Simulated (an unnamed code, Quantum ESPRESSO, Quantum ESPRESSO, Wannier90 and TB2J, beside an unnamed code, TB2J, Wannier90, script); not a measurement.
## 1 ML V on Pt(001), 1 substrate layers: exchange couplings from Wannier functions

Aim: the exchange couplings of 1 ML V on Pt(001), 1 substrate layers from a Wannier model by TB2J, checked against a sum over the plane-wave states themselves.

Calculated with Quantum ESPRESSO, Wannier90 and TB2J, beside the unnamed code; PBE, plane waves, collinear spins.

This account leaves out most program logs.

### Step 1. The starting structure

The cell holds 2 atoms: 1 Pt and 1 V. Cell: a = 2.773 Å, b = 2.773 Å, c = 15.894 Å, α = 90.0°, β = 90.0°, γ = 90.0°. pseudomorphic film on a typed substrate lattice, hard-sphere layer spacings, unrelaxed, 14 A of vacuum. Vacuum lies along c.

 

### Step 2. The magnetic state

Isotropic couplings come from the two spin channels of a collinear state, so this run has no spin–orbit coupling. It also sets the energy scale for the windows.

Starting order: parallel moments.

File scf.in:

```
&control
  calculation = 'scf', prefix = 'w', outdir = './tmp', pseudo_dir = './pseudo'
/
&system
  ibrav = 0, nat = 2, ntyp = 2
  ecutwfc = 71
  occupations = 'smearing', smearing = 'gauss', degauss = 0.009996
  nbnd = 29
  nspin = 2
  starting_magnetization(1) = 0.050
  starting_magnetization(2) = 0.173
/
&electrons
  conv_thr = 1e-09, mixing_beta = 0.4, mixing_mode = 'plain', electron_maxstep = 100
/
CELL_PARAMETERS angstrom
 2.77313100 0.00000000 0.00000000
 0.00000000 2.77313100 0.00000000
 0.00000000 0.00000000 15.89447400
ATOMIC_SPECIES
 Pt 1.0 Pt.upf
 V 1.0 V.upf
ATOMIC_POSITIONS crystal
 Pt 0.00000000 0.00000000 0.44040500
 V 0.50000000 0.50000000 0.55959500
K_POINTS automatic
 6 6 1 0 0 0
```

Command:

```sh
$ OMP_NUM_THREADS=1 mpirun -n 2 pw.x -nk 2 -in scf.in > scf.out
```

Hardware: 2 MPI ranks of Arm Neoverse V2, shared host.

This step gave:

* Fermi energy: 1.393 eV
* magnetization: 1.96 μB
* absolute magnetization: 2.02 μB

Spin moment in the sphere by atom:

```tsv
atom	spin moment in the sphere (μB)
Pt1	0.03
V2	1.58
```

The run ends ferromagnetic; some typed moments changed sign, turned or fell under 0.15 μB.

### Step 3. States on the Wannier mesh

This interface needs every point of a uniform mesh, without symmetry, and many empty states for the outer window.

File nscf.in:

```
&control
  calculation = 'nscf', prefix = 'w', outdir = './tmp', pseudo_dir = './pseudo', verbosity = 'low'
/
&system
  ibrav = 0, nat = 2, ntyp = 2
  ecutwfc = 71
  occupations = 'smearing', smearing = 'gauss', degauss = 0.009996
  nbnd = 89
  nspin = 2
  starting_magnetization(1) = 0.050
  starting_magnetization(2) = 0.173
  nosym = .true., noinv = .true.
/
&electrons
  conv_thr = 1e-09, mixing_beta = 0.4, mixing_mode = 'plain', electron_maxstep = 100, diago_full_acc = .true.
/
CELL_PARAMETERS angstrom
 2.77313100 0.00000000 0.00000000
 0.00000000 2.77313100 0.00000000
 0.00000000 0.00000000 15.89447400
ATOMIC_SPECIES
 Pt 1.0 Pt.upf
 V 1.0 V.upf
ATOMIC_POSITIONS crystal
 Pt 0.00000000 0.00000000 0.44040500
 V 0.50000000 0.50000000 0.55959500
K_POINTS crystal
25
 0.0000000000 0.0000000000 0.0000000000 0.04000000
 0.0000000000 0.2000000000 0.0000000000 0.04000000
 0.0000000000 0.4000000000 0.0000000000 0.04000000
 ... (the rest of the uniform mesh)
```

Command:

```sh
$ OMP_NUM_THREADS=1 mpirun -n 2 pw.x -nk 2 -in nscf.in > nscf.out
```

Hardware: 2 MPI ranks.

### Step 4. The interface to Wannier90, spin up

Overlaps and projections are written for Wannier90; the same call with spin_component = 'down' serves the other channel.

File pw2wan.in:

```
&inputpp
  outdir = './tmp', prefix = 'w', seedname = 'w_up'
  write_mmn = .true., write_amn = .true., spin_component = 'up'
/
```

Command:

```sh
$ OMP_NUM_THREADS=1 mpirun -n 2 pw2wannier90.x -in pw2wan.in > pw2wannier90_up.out
```

### Step 5. Subspace and localisation, spin up

Wannier90 first disentangles the subspace, then fixes the gauge.

File w_up.win:

```
num_wann = 18
num_bands = 81
exclude_bands = 1-8
dis_win_max = 39.85
dis_froz_max = 4.39
dis_num_iter = 200
dis_conv_tol = 1e-7
dis_mix_ratio = 0.8
num_iter = 100
conv_tol = 1e-6
conv_window = 4
num_print_cycles = 50
guiding_centres = true
write_hr = true
write_xyz = true
begin projections
f=0.000000,0.000000,0.440405:s;p;d
f=0.500000,0.500000,0.559595:s;p;d
end projections
begin unit_cell_cart
ang
 2.77313100 0.00000000 0.00000000
 0.00000000 2.77313100 0.00000000
 0.00000000 0.00000000 15.89447400
end unit_cell_cart
begin atoms_frac
Pt 0.00000000 0.00000000 0.44040500
V 0.50000000 0.50000000 0.55959500
end atoms_frac
mp_grid = 5 5 1
begin kpoints
 0.0000000000 0.0000000000 0.0000000000
 0.0000000000 0.2000000000 0.0000000000
 0.0000000000 0.4000000000 0.0000000000
 ... (the rest of the uniform mesh)
end kpoints
```

Command:

```sh
$ OMP_NUM_THREADS=1 mpirun -n 2 wannier90.x w_up > wannier90_up.out
```

Wannier90's subspace iteration was stopped at its cap, which is common practice; the check of the interpolation is the first test of the model.

This step gave:

| Item | Value |
| --- | --- |
| gauge-invariant spread | 14.77 Å² |
| diagonal spread | 0.02203 Å² |
| off-diagonal spread | 4.454 Å² |
| total spread | 19.25 Å² |

Interpolated by postw90 (geninterp) along a path through the zone, the model misses the run's bands near the Fermi energy by 15 meV r.m.s. (72 meV at most).

### Step 6. Subspace and localisation, spin down

w_dn.win is the same file as w_up.win; the overlaps are those of the other spin channel.

Command:

```sh
$ OMP_NUM_THREADS=1 mpirun -n 2 wannier90.x w_dn > wannier90_dn.out
```

Wannier90's subspace iteration was stopped at its cap, which is common practice; the check of the interpolation is the first test of the model.

This step gave:

- gauge-invariant spread: 15.16 Å²
- diagonal spread: 0.02834 Å²
- off-diagonal spread: 4.892 Å²
- total spread: 20.08 Å²

Interpolated by postw90 (geninterp) along a path through the zone, the model misses the run's bands near the Fermi energy by 13 meV r.m.s. (49 meV at most).

### Step 7. Couplings by TB2J, mesh 5×5×1

TB2J builds Green's functions from the two spin models and rotates the on-site exchange splitting of each magnetic atom.

Command:

```sh
$ OMP_NUM_THREADS=1 wann2J.py --posfile POSCAR --efermi 1.3929 --kmesh 5 5 1 --elements Pt V --prefix_up w_up --prefix_down w_dn --emin -8.6 --nz 60 --rcut 8 --np 1 --output_path TB2J_results > tb2j.out
```

exchange.out, its first lines:

```text
==========================================================================================
Information:
Exchange parameters generated by TB2J 0.9.22
 Input from collinear Wannier90 data.
 Tight binding data from ./.
 Prefix of wannier function files:w_up and w_dn.
Warning: Please check if the noise level of Wannier function Hamiltonian to make sure it is much smaller than the exchange values.

Wannier90 WS interpolation: global ndegen Wigner-Seitz weights (scheme 1).

==========================================================================================
Cell (Angstrom):
2.77313100  0.00000000  0.00000000
0.00000000  2.77313100  0.00000000
0.00000000  0.00000000  15.89447400

==========================================================================================
Atoms:
(Note: charge and magmoms only count the wannier functions.)
Atom number        x             y             z       w_charge  w_magmom
Pt1             0.00000000    0.00000000    7.00000582   10.5060   -0.0418
V1              1.38656550    1.38656550    8.89446818    4.5889    1.7508
Total                                                    15.0950    1.7090

==========================================================================================
Orbitals used in decomposition:
The name of the orbitals for the decomposition:
Pt1 : ['orb_1', 'orb_2', 'orb_3', 'orb_4', 'orb_5', 'orb_6', 'orb_7', 'orb_8', 'orb_9']
V1 : ['orb_1', 'orb_2', 'orb_3', 'orb_4', 'orb_5', 'orb_6', 'orb_7', 'orb_8', 'orb_9']

==========================================================================================
Exchange:
    i      j          R        J_iso(meV)          vector          distance(A)
----------------------------------------------------------------------------------------
   Pt1   V1    ( -1,  -1,   0) -11.1823   (-1.387, -1.387,  1.894)  2.727
J_iso: -11.1823
Combined J tensor (meV) [J = Jiso*I + DMI_antisymmetric + Jani_symmetric]:
[[-11.182   0.      0.   ]
 [  0.    -11.182   0.   ]
 [  0.      0.    -11.182]]
----------------------------------------------------------------------------------------
   Pt1   V1    ( -1,   0,   0) -7.7293   (-1.387,  1.387,  1.894)  2.727
J_iso: -7.7293
Combined J tensor (meV) [J = Jiso*I + DMI_antisymmetric + Jani_symmetric]:
[[-7.729  0.     0.   ]
 [ 0.    -7.729  0.   ]
 [ 0.     0.    -7.729]]
----------------------------------------------------------------------------------------
   Pt1   V1    (  0,  -1,   0) -13.3487   ( 1.387, -1.387,  1.894)  2.727
J_iso: -13.3487
Combined J tensor (meV) [J = Jiso*I + DMI_antisymmetric + Jani_symmetric]:
[[-13.349   0.      0.   ]
 [  0.    -13.349   0.   ]
 [  0.      0.    -13.349]]
----------------------------------------------------------------------------------------
   Pt1   V1    (  0,   0,   0) -18.5978   ( 1.387,  1.387,  1.894)  2.727
J_iso: -18.5978
Combined J tensor (meV) [J = Jiso*I + DMI_antisymmetric + Jani_symmetric]:
[[-18.598   0.      0.   ]
 [  0.    -18.598   0.   ]
```

### Step 8. Couplings by TB2J, mesh 9×9×1

A finer mesh tests the convergence of the sums.

Command:

```sh
$ OMP_NUM_THREADS=1 wann2J.py --posfile POSCAR --efermi 1.3929 --kmesh 9 9 1 --elements Pt V --prefix_up w_up --prefix_down w_dn --emin -8.6 --nz 60 --rcut 8 --np 1 --output_path TB2J_results > tb2j.out
```

### Step 9. The force theorem without a model

File input.yaml:

```yaml
crystal:
  lattice:
    - [2.773131, 0.0, 0.0]
    - [0.0, 2.773131, 0.0]
    - [0.0, 0.0, 15.894474]
  atoms:
    - { symbol: Pt, position: [0.0, 0.0, 0.440405], spin: 0.6 }
    - { symbol: V, position: [0.5, 0.5, 0.559595], spin: 1.5 }
magnetization:
  spin_polarized: true
kpoints:
  mp_grid: { grid: [6, 6, 1] }
scf:
  occupations: { method: fermi_dirac, width: 0.1 }
  max_iter: 120
hamiltonian:
  xc: pbe
output:
  eigenstates:
    nscf_kmesh: { grid: [9, 9, 1] }
    top_band: c46
    exchange_couplings: { magnetic: [{ species: Pt }, { species: V }], moments: rigid }
```

Command:

```sh
$ dft run input.yaml --threads 2 --pin off --max-ram 5120MiB --backend cpu --events-out ev --progress --plain --runs-dir out
```

Run time: 21 s. Hardware: 2 threads; peak memory 0.44 GiB.

The run ended with an error.

The program's message: “Error: eigenstates: the calculation of exchange couplings failed: output.eigenstates.exchange_couplings.magnetic names atoms without a moment: [0], counted from 0. Name the atoms whose moments the cou …”

### Step 10. Summary of results

* check of the couplings: not completed

In words: The reference run failed, so the TB2J couplings stand unchecked.

[Logs and program files are shortened in this print: banners, set-up blocks, solver, clock and traceback lines can be left out without a mark of their own.]

[Logs are printed without paths, hosts, clocks, repeated set-up lines and the standing remarks that a program may print on its own settings, such as how far it seeks lower states.]

[Hosts, paths, dates, database ids (printed as entryN), source tags and the programs' standing remarks are cut or masked in the printed files.]

[Where a cell is said to come from a database of computed structures, the database is the Materials Project.]

[Lattice constants of own cells that a recipe calls measured were typed without a cited source.]

[This study's Quantum ESPRESSO runs used version 7.5.]
